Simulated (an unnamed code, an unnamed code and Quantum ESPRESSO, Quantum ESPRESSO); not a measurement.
# AgRhO2 in the delafossite structure: Hubbard U from linear response

Aim: a Hubbard U for Rh in AgRhO2 in the delafossite structure from linear response, and how it converges.

Main program and level: the unnamed code and Quantum ESPRESSO 7.5; functionals named at each step; plane waves, U on orthogonalised atomic orbitals unless named otherwise, collinear spin, no spin–orbit coupling.

**1. Set-up**

The structure is trigonal, space group R-3m (No. 166). The conventional cell has a = 3.078 Å, b = 3.078 Å, c = 18.704 Å, α = 90.00°, β = 90.00°, γ = 120.00°. Nearest to Ag lie 2 O at 2.10 Å. Nearest to Rh lie 6 O at 2.05 Å. Nearest to O lie 3 Rh at 2.05 Å and 1 Ag at 2.10 Å. delafossite prototype, lattice guessed from radii. Farther neighbours and most contacts between anions are not listed.

Structure file:

```cif
data_structure
_symmetry_space_group_name_H-M 'P 1'
_symmetry_Int_Tables_number 1
_cell_length_a 6.4831
_cell_length_b 6.4831
_cell_length_c 6.4831
_cell_angle_alpha 27.469
_cell_angle_beta 27.469
_cell_angle_gamma 27.469
_cell_volume 51.17
loop_
_atom_site_label
_atom_site_type_symbol
_atom_site_fract_x
_atom_site_fract_y
_atom_site_fract_z
_atom_site_occupancy
Ag1 Ag 0.00000 0.00000 0.00000 1
Rh2 Rh 0.50000 0.50000 0.50000 1
O3 O 0.11218 0.11218 0.11218 1
O4 O 0.88782 0.88782 0.88782 1
```

This cell was built for the study (delafossite prototype, lattice guessed from radii), not taken from an experiment; the compound need not form in this structure.

The cell was relaxed beforehand in the unnamed code under PBE with U = 1.8 eV on Rh d, ortho-atomic projectors, D3(BJ) dispersion, from parallel moments.

**2. Choosing the state**

The response depends on the magnetic state, so a state is chosen first, with a typed U.

One start converged, under PBE with U = 1.9 eV on Rh d, ortho-atomic projectors, Quantum ESPRESSO with GBRV potentials.

Input file pw.in:

```
&control
  calculation = 'scf'
  prefix = 'pw'
  outdir = './tmp/'
  pseudo_dir = './pseudo/'
  verbosity = 'low'
/
&system
  ibrav = 0
  nat = 4
  ntyp = 3
  ecutwfc = 45
  ecutrho = 360
  nbnd = 33
  occupations = 'smearing'
  smearing = 'fd'
  degauss = 0.00367493
  nspin = 2
  starting_magnetization(1) = 0.0667
/
&electrons
  conv_thr = 1.0e-08
  electron_maxstep = 120
  mixing_beta = 0.3
  mixing_mode = 'plain'
/
ATOMIC_SPECIES
  Rh 102.9055 Rh.upf
  Ag 107.8682 Ag.upf
  O 15.9990 O.upf
CELL_PARAMETERS angstrom
  1.53924650 0.88868438 6.23465860
  -1.53924650 0.88868438 6.23465860
  0.00000000 -1.77736876 6.23465860
ATOMIC_POSITIONS crystal
  Rh 0.50000000 0.50000000 0.50000000
  Ag 0.00000000 0.00000000 0.00000000
  O 0.11218045 0.11218045 0.11218045
  O 0.88781955 0.88781955 0.88781955
K_POINTS automatic
  8 8 8 0 0 0
HUBBARD {ortho-atomic}
U Rh-4d 1.9
```

Started as:

```bash
$ OMP_NUM_THREADS=1 mpirun -n 4 pw.x -nk 4 -in pw.in > pw.out
```

The program printed:

```text
Program PWSCF v.7.5 starts
[...]
unit-cell volume          =     345.3156 (a.u.)^3
     number of atoms/cell      =            4
[...]
number of electrons       =        46.00
     number of Kohn-Sham states=           33
     kinetic-energy cutoff     =      45.0000  Ry
     charge density cutoff     =     360.0000  Ry
     scf convergence threshold =      1.0E-08
[...]
Exchange-correlation= SLA  PW   PBE  PBE
[...]
Hubbard projectors: ortho-atomic
     Hubbard parameters of DFT+U (Dudarev formulation) in eV:
[...]
atomic species   magnetization
[...]
12 Sym. Ops., with inversion, found
[...]
number of k points=    65  Fermi-Dirac smearing, width (Ry)=  0.0037
[...]
Number of occupied Hubbard levels =    7.5000
     Atomic wfc used for Hubbard projectors are orthogonalized
[...]
iteration #  1     ecut=    45.00 Ry     beta= 0.30
[...]
Number of occupied Hubbard levels =    7.5851
[...]
total energy              =    -530.00369817 Ry
     estimated scf accuracy    <       3.78776786 Ry
     total magnetization       =     0.85 Bohr mag/cell
     absolute magnetization    =     0.93 Bohr mag/cell
     iteration #  2     ecut=    45.00 Ry     beta= 0.30
[...]
total energy              =    -530.65996684 Ry
     estimated scf accuracy    <       3.50251207 Ry
[...]
atom   3 (R=0.130)  charge=  5.5828  magn= -0.0001
     atom   4 (R=0.130)  charge=  5.5828  magn= -0.0001
     End of self-consistent calculation
     =================== HUBBARD OCCUPATIONS ===================
     ------------------------ ATOM    1 ------------------------
     Tr[ns(  1)] (up, down, total) =   3.76233  3.76233  7.52466
     Atomic magnetic moment for atom   1 =  -0.00001
     SPIN  1
     eigenvalues:
       0.407  0.407  0.979  0.985  0.985
     eigenvectors (columns):
       0.000 -0.000  1.000 -0.000  0.000
      -0.634 -0.461  0.000  0.190 -0.590
[...]
occupation matrix ns (before diag.):
[...]
SPIN  2
     eigenvalues:
[...]
eigenvectors (columns):
[...]
occupation matrix ns (before diag.):
[...]
0.000 -0.000 -0.281  0.762 -0.000
       0.000 -0.281  0.000 -0.000  0.762
     Number of occupied Hubbard levels =    7.5247
     Number of k-points >= 100: set verbosity='high' to print the bands.
     the Fermi energy is    13.2239 ev
!    total energy              =    -531.21197224 Ry
     estimated scf accuracy    <          5.5E-09 Ry
     smearing contrib. (-TS)   =      -0.00000005 Ry
     internal energy E=F+TS    =    -531.21197219 Ry
     The total energy is F=E-TS. E is the sum of the following terms:
     one-electron contribution =    -211.87598734 Ry
     hartree contribution      =     132.92354881 Ry
     xc contribution           =     -73.43814588 Ry
     ewald contribution        =    -378.89577355 Ry
     Hubbard energy            =       0.07438577 Ry
     total magnetization       =    -0.00 Bohr mag/cell
     absolute magnetization    =     0.00 Bohr mag/cell
     convergence has been achieved in  13 iterations
=------------------------------------------------------------------------------=
   JOB DONE.
=------------------------------------------------------------------------------=
```

Run time: 2.3 min. Hardware: 4 MPI ranks of Arm Neoverse V2, shared host; peak memory 0.66 GiB; 9 min of CPU time.

No atom keeps a moment above 0.05 μB.

**3. Reference state for the response (PBE, q = 0 alone, QE, GBRV)**

The response needs a tightly converged ground state with the Hubbard machinery on and a vanishing or chosen U.

The potential files are GBRV's for PBE; pw.x takes the functional from them. The tables below number the atoms in the order of the source structure, while pw.in lists the atoms with a U first.

Edit pw.in of step 2 so:

```diff
@@ -13,3 +13,4 @@
   ecutrho = 360
-  nbnd = 33
+  nbnd = 32
+  force_symmorphic = .true.
   occupations = 'smearing'
@@ -17,7 +18,5 @@
   degauss = 0.00367493
-  nspin = 2
-  starting_magnetization(1) = 0.0667
 /
 &electrons
-  conv_thr = 1.0e-08
+  conv_thr = 1.0e-11
   electron_maxstep = 120
@@ -40,4 +39,4 @@
 K_POINTS automatic
-  8 8 8 0 0 0
+  6 6 6 0 0 0
 HUBBARD {ortho-atomic}
-U Rh-4d 1.9
+U Rh-4d 1e-08
```

The program printed:

```text
[banner, memory and clock lines left out]
Program PWSCF v.7.5 starts
[...]
unit-cell volume          =     345.3156 (a.u.)^3
     number of atoms/cell      =            4
[...]
number of electrons       =        46.00
     number of Kohn-Sham states=           32
     kinetic-energy cutoff     =      45.0000  Ry
     charge density cutoff     =     360.0000  Ry
     scf convergence threshold =      1.0E-11
[...]
Exchange-correlation= SLA  PW   PBE  PBE
[...]
Hubbard projectors: ortho-atomic
     Hubbard parameters of DFT+U (Dudarev formulation) in eV:
[...]
12 Sym. Ops., with inversion, found
[...]
number of k points=    32  Fermi-Dirac smearing, width (Ry)=  0.0037
[...]
Number of occupied Hubbard levels =    7.5000
     Atomic wfc used for Hubbard projectors are orthogonalized
[...]
iteration #  1     ecut=    45.00 Ry     beta= 0.30
[...]
Number of occupied Hubbard levels =    7.2183
[...]
total energy              =    -530.51923907 Ry
     estimated scf accuracy    <       2.92945230 Ry
     iteration #  2     ecut=    45.00 Ry     beta= 0.30
[...]
total energy              =    -531.15323981 Ry
     estimated scf accuracy    <       0.70943888 Ry
     iteration #  3     ecut=    45.00 Ry     beta= 0.30
[...]
total energy              =    -531.28016584 Ry
     estimated scf accuracy    <       0.07442164 Ry
[...]
k = 1.0530 0.6079-0.3466 (  1762 PWs)   bands (ev):
[...]
k =-0.0000 0.0000 0.1733 (  1765 PWs)   bands (ev):
[...]
k =-0.0000-0.4053 0.2311 (  1763 PWs)   bands (ev):
[...]
k =-0.0000 1.6211-0.0578 (  1754 PWs)   bands (ev):
[...]
k =-0.0000 1.2159-0.0000 (  1763 PWs)   bands (ev):
[...]
k =-0.0000 0.8106 0.0578 (  1765 PWs)   bands (ev):
[...]
k =-0.3510-0.2026 0.2888 (  1756 PWs)   bands (ev):
[...]
k = 1.4039 0.8106-0.2888 (  1765 PWs)   bands (ev):
[...]
k = 1.4039-0.0000-0.1733 (  1762 PWs)   bands (ev):
[...]
k =-0.0000 2.0264 0.0578 (  1753 PWs)   bands (ev):
[...]
k =-0.0000 1.6211 0.1155 (  1767 PWs)   bands (ev):
[...]
k = 1.7549 0.6079-0.1733 (  1758 PWs)   bands (ev):
[...]
k = 0.0000 0.0000-0.5199 (  1790 PWs)   bands (ev):
[...]
9.0729   9.0729  10.9461  10.9461  11.4012  11.4012  12.9553  15.2571
    15.7849  15.7849  17.2490  21.5360  23.8775  29.3638  30.0143  30.0143
     the Fermi energy is    13.3216 ev
!    total energy              =    -531.28831036 Ry
     estimated scf accuracy    <          3.8E-12 Ry
     smearing contrib. (-TS)   =      -0.00001946 Ry
     internal energy E=F+TS    =    -531.28829090 Ry
     The total energy is F=E-TS. E is the sum of the following terms:
     one-electron contribution =    -211.85395873 Ry
     hartree contribution      =     132.88493745 Ry
     xc contribution           =     -73.42349606 Ry
     ewald contribution        =    -378.89577355 Ry
     Hubbard energy            =       0.00000000 Ry
     convergence has been achieved in  14 iterations
```

Run time: 37 s. Hardware: 4 MPI ranks; peak memory 0.52 GiB; 2.4 min of CPU time.

Numbers from this step:

- final state: non-magnetic

**4. Reference state for the response, fixed occupations (PBE, q = 0 alone, QE, GBRV)**

hp.x divides by the density of states at the Fermi energy when occupations are smeared, so a state with whole occupations is run again with fixed ones.

Edit pw.in of step 3 so:

```diff
@@ -15,5 +15,3 @@
   force_symmorphic = .true.
-  occupations = 'smearing'
-  smearing = 'fd'
-  degauss = 0.00367493
+  occupations = 'fixed'
 /
@@ -24,2 +22,4 @@
   mixing_mode = 'plain'
+  startingpot = 'file'
+  startingwfc = 'file'
 /
```

The program printed:

```text
[banner, memory and clock lines left out]
Program PWSCF v.7.5 starts
[...]
unit-cell volume          =     345.3156 (a.u.)^3
     number of atoms/cell      =            4
[...]
number of electrons       =        46.00
     number of Kohn-Sham states=           32
     kinetic-energy cutoff     =      45.0000  Ry
     charge density cutoff     =     360.0000  Ry
     scf convergence threshold =      1.0E-11
[...]
Exchange-correlation= SLA  PW   PBE  PBE
[...]
Hubbard projectors: ortho-atomic
     Hubbard parameters of DFT+U (Dudarev formulation) in eV:
[...]
12 Sym. Ops., with inversion, found
[...]
number of k points=    32
[...]
Number of occupied Hubbard levels =    7.5349
     Atomic wfc used for Hubbard projectors are orthogonalized
[...]
iteration #  1     ecut=    45.00 Ry     beta= 0.30
[...]
Number of occupied Hubbard levels =    7.5349
[...]
total energy              =    -531.28830761 Ry
     estimated scf accuracy    <          5.2E-09 Ry
     iteration #  2     ecut=    45.00 Ry     beta= 0.30
[...]
total energy              =    -531.28830761 Ry
     estimated scf accuracy    <          1.5E-09 Ry
     iteration #  3     ecut=    45.00 Ry     beta= 0.30
[...]
total energy              =    -531.28830761 Ry
     estimated scf accuracy    <          4.3E-10 Ry
     iteration #  4     ecut=    45.00 Ry     beta= 0.30
[...]
k =-0.7020 1.6211-0.0578 (  1763 PWs)   bands (ev):
[...]
k =-0.7020 1.2159-0.0000 (  1764 PWs)   bands (ev):
[...]
k = 1.0530 0.6079-0.3466 (  1762 PWs)   bands (ev):
[...]
k =-0.0000 0.0000 0.1733 (  1765 PWs)   bands (ev):
[...]
k =-0.0000-0.4053 0.2311 (  1763 PWs)   bands (ev):
[...]
k =-0.0000 1.6211-0.0578 (  1754 PWs)   bands (ev):
[...]
k =-0.0000 1.2159-0.0000 (  1763 PWs)   bands (ev):
[...]
k =-0.0000 0.8106 0.0578 (  1765 PWs)   bands (ev):
[...]
k =-0.3510-0.2026 0.2888 (  1756 PWs)   bands (ev):
[...]
k = 1.4039 0.8106-0.2888 (  1765 PWs)   bands (ev):
[...]
k = 1.4039-0.0000-0.1733 (  1762 PWs)   bands (ev):
[...]
k =-0.0000 2.0264 0.0578 (  1753 PWs)   bands (ev):
[...]
k =-0.0000 1.6211 0.1155 (  1767 PWs)   bands (ev):
[...]
k = 1.7549 0.6079-0.1733 (  1758 PWs)   bands (ev):
[...]
k = 0.0000 0.0000-0.5199 (  1790 PWs)   bands (ev):
[...]
9.0728   9.0728  10.9461  10.9461  11.4014  11.4014  12.9554  15.2571
    15.7851  15.7851  17.2491  21.5361  23.8776  29.3637  30.0144  30.0144
     highest occupied, lowest unoccupied level (ev):    13.0251   13.6031
!    total energy              =    -531.28830761 Ry
     estimated scf accuracy    <          7.3E-12 Ry
     The total energy is the sum of the following terms:
     one-electron contribution =    -211.85413857 Ry
     hartree contribution      =     132.88514009 Ry
     xc contribution           =     -73.42353557 Ry
     ewald contribution        =    -378.89577355 Ry
     Hubbard energy            =       0.00000000 Ry
     convergence has been achieved in   5 iterations
```

Run time: 15 s. Hardware: 4 MPI ranks; peak memory 0.59 GiB; 58 s of CPU time.

Numbers from this step:

```yaml
final_state: non-magnetic
```

**5. PBE, q = 0 alone, QE, GBRV**

The cheapest recipe shifts the site in the one cell. hp.x does this by perturbation theory on a saved ground state with a vanishing U.

Input file hp.in:

```
&inputhp
  prefix = 'pw'
  outdir = './tmp/'
  nq1 = 1, nq2 = 1, nq3 = 1
  conv_thr_chi = 1.0e-06
  iverbosity = 2
/
```

Started as:

```bash
$ OMP_NUM_THREADS=1 mpirun -n 4 hp.x -nk 4 -in hp.in > hp.out
```

The program printed:

```text
[banner, memory and clock lines left out]
Program HP v.7.5 starts
[...]
Calculation of Hubbard parameters using the HP code based on DFPT
[...]
Exchange-correlation= PBE
[...]
unit-cell volume          =      345.3156 (a.u.)^3
     number of atoms/cell      =             4
[...]
Input Hubbard parameters (in eV):
[...]
The grid of q-points ( 1, 1, 1)  (  1 q-points ) :
[...]
Calculation for q #   1 = (   0.0000000   0.0000000   0.0000000 )
[...]
G cutoff = 1368.6738  (  39875 G-vectors)     FFT grid: ( 75, 75, 75)
     G cutoff =  684.3369  (  14103 G-vectors)  smooth grid: ( 54, 54, 54)
[...]
Atomic wfc used for the projector on the Hubbard manifold are orthogonalized
[...]
atom #  1   q point #   1   iter #   1
      chi:   1  -0.2743616195
[...]
atom #  1   q point #   1   iter #   2
      chi:   1  -0.0113289871   residue:    0.2630326323
[...]
atom #  1   q point #   1   iter #   3
      chi:   1  -0.1085082667   residue:    0.0971792795
[...]
atom #  1   q point #   1   iter #   4
      chi:   1  -0.1106937103   residue:    0.0021854437
[...]
atom #  1   q point #   1   iter #   5
      chi:   1  -0.1093846258   residue:    0.0013090846
[...]
atom #  1   q point #   1   iter #   6
      chi:   1  -0.1092646514   residue:    0.0001199744
[...]
chi:   1  -0.1092114567   residue:    0.0000531947
[...]
chi:   1  -0.1091898976   residue:    0.0000215592
[...]
chi:   1  -0.1091984412   residue:    0.0000085437
[...]
atom #  1   q point #   1   iter #  10
      chi:   1  -0.1092107571   residue:    0.0000123159
[...]
atom #  1   q point #   1   iter #  11
      chi:   1  -0.1092077271   residue:    0.0000030300
[...]
atom #  1   q point #   1   iter #  12
      chi:   1  -0.1092086877   residue:    0.0000009605
[...]
CONVERGENCE HAS BEEN REACHED
[...]
q #   1 =  0.000000000   0.000000000   0.000000000
     Post-processing calculation of Hubbard parameters ...
[...]
```

The job ended after 2.8 min (4 MPI ranks; peak memory 0.75 GiB; 11 min of CPU time).

Site by site:

| site | electrons | χ₀ (1/eV) | χ (1/eV) | U (eV) |
| --- | --- | --- | --- | --- |
| Rh (site 1 of hp.x) | 7.535 | -0.2744 | -0.1092 | 5.51 |

For Rh the on-site elements alone give 1/χ₀ − 1/χ = 5.51 eV, and the program reports 5.51 eV from the full matrices.

Hubbard_parameters.dat:

```text
=-------------------------------------------------------------------------------=

                                 Hubbard U parameters:

       site n.  type  label  spin  new_type  new_label  manifold  Hubbard U (eV)
         1        1   Rh       1      1         Rh         4d       5.5120

  =-------------------------------------------------------------------------------=

          chi0 matrix :
   -0.274362

          chi matrix :
   -0.109209

        chi0^{-1} matrix :
   -3.644825

        chi^{-1} matrix :
   -9.156781

         Hubbard matrix :
    5.511956
```

U on Rh is 5.51 eV. All images of the site are shifted together here, so the value is not converged.

Spin is switched off in this run, so a non-magnetic state is imposed, not found.

**6. SCF at the computed U (PBE+U (5.51 eV, computed), QE, GBRV)**

A last run at the computed value shows what it does to the state.

Edit pw.in of step 4 so:

```diff
@@ -14,7 +14,8 @@
   nbnd = 32
-  force_symmorphic = .true.
-  occupations = 'fixed'
+  occupations = 'smearing'
+  smearing = 'fd'
+  degauss = 0.00367493
 /
 &electrons
-  conv_thr = 1.0e-11
+  conv_thr = 1.0e-08
   electron_maxstep = 120
@@ -22,4 +23,2 @@
   mixing_mode = 'plain'
-  startingpot = 'file'
-  startingwfc = 'file'
 /
@@ -41,2 +40,2 @@
 HUBBARD {ortho-atomic}
-U Rh-4d 1e-08
+U Rh-4d 5.51
```

Started as:

```bash
$ OMP_NUM_THREADS=1 mpirun -n 4 pw.x -nk 4 -in pw.in > pw.out
```

The program printed:

```text
[banner, memory and clock lines left out]
Program PWSCF v.7.5 starts
[...]
unit-cell volume          =     345.3156 (a.u.)^3
     number of atoms/cell      =            4
[...]
number of electrons       =        46.00
     number of Kohn-Sham states=           32
     kinetic-energy cutoff     =      45.0000  Ry
     charge density cutoff     =     360.0000  Ry
     scf convergence threshold =      1.0E-08
[...]
estimated scf accuracy    <          7.5E-09 Ry
     smearing contrib. (-TS)   =      -0.00000000 Ry
     internal energy E=F+TS    =    -531.07533285 Ry
     The total energy is F=E-TS. E is the sum of the following terms:
     one-electron contribution =    -211.85905424 Ry
     hartree contribution      =     132.93148120 Ry
     xc contribution           =     -73.45485858 Ry
     ewald contribution        =    -378.89577355 Ry
     Hubbard energy            =       0.20287232 Ry
     convergence has been achieved in  12 iterations
[key lines of the parts left out:]
!    total energy              =    -531.07533285 Ry
the Fermi energy is    12.9797 ev
```

It took 32 s on 4 MPI ranks; peak memory 0.48 GiB.

This step gave:

```
final state : non-magnetic
```

**7. Reference state for the response (PBE, q-mesh 2×2×2, QE, GBRV)**

The response needs a tightly converged ground state with the Hubbard machinery on and a vanishing or chosen U.

Edit pw.in of step 6 so:

```diff
@@ -14,2 +14,3 @@
   nbnd = 32
+  force_symmorphic = .true.
   occupations = 'smearing'
@@ -19,3 +20,3 @@
 &electrons
-  conv_thr = 1.0e-08
+  conv_thr = 1.0e-11
   electron_maxstep = 120
@@ -40,2 +41,2 @@
 HUBBARD {ortho-atomic}
-U Rh-4d 5.51
+U Rh-4d 1e-08
```

The program printed:

```text
[banner, memory and clock lines left out]
Program PWSCF v.7.5 starts
[...]
unit-cell volume          =     345.3156 (a.u.)^3
     number of atoms/cell      =            4
[...]
number of electrons       =        46.00
     number of Kohn-Sham states=           32
     kinetic-energy cutoff     =      45.0000  Ry
     charge density cutoff     =     360.0000  Ry
     scf convergence threshold =      1.0E-11
[...]
estimated scf accuracy    <          3.8E-12 Ry
     smearing contrib. (-TS)   =      -0.00001946 Ry
     internal energy E=F+TS    =    -531.28829090 Ry
     The total energy is F=E-TS. E is the sum of the following terms:
     one-electron contribution =    -211.85395873 Ry
     hartree contribution      =     132.88493745 Ry
     xc contribution           =     -73.42349606 Ry
     ewald contribution        =    -378.89577355 Ry
     Hubbard energy            =       0.00000000 Ry
     convergence has been achieved in  14 iterations
[key lines of the parts left out:]
!    total energy              =    -531.28831036 Ry
the Fermi energy is    13.3216 ev
```

It took 37 s on 4 MPI ranks; peak memory 0.55 GiB; 2.4 min of CPU time.

Read from the output:

```yaml
final_state: non-magnetic
```

[end of part 1 of 3]

[Logs and program files are shortened in this print: banners, set-up blocks, solver, clock and traceback lines can be left out without a mark of their own.]

[Logs are printed without paths, hosts, clocks, repeated set-up lines and the standing remarks that a program may print on its own settings, such as how far it seeks lower states.]

[Hosts, paths, dates, database ids (printed as entryN), source tags and the programs' standing remarks are cut or masked in the printed files.]

[Where a cell is said to come from a database of computed structures, the database is the Materials Project.]
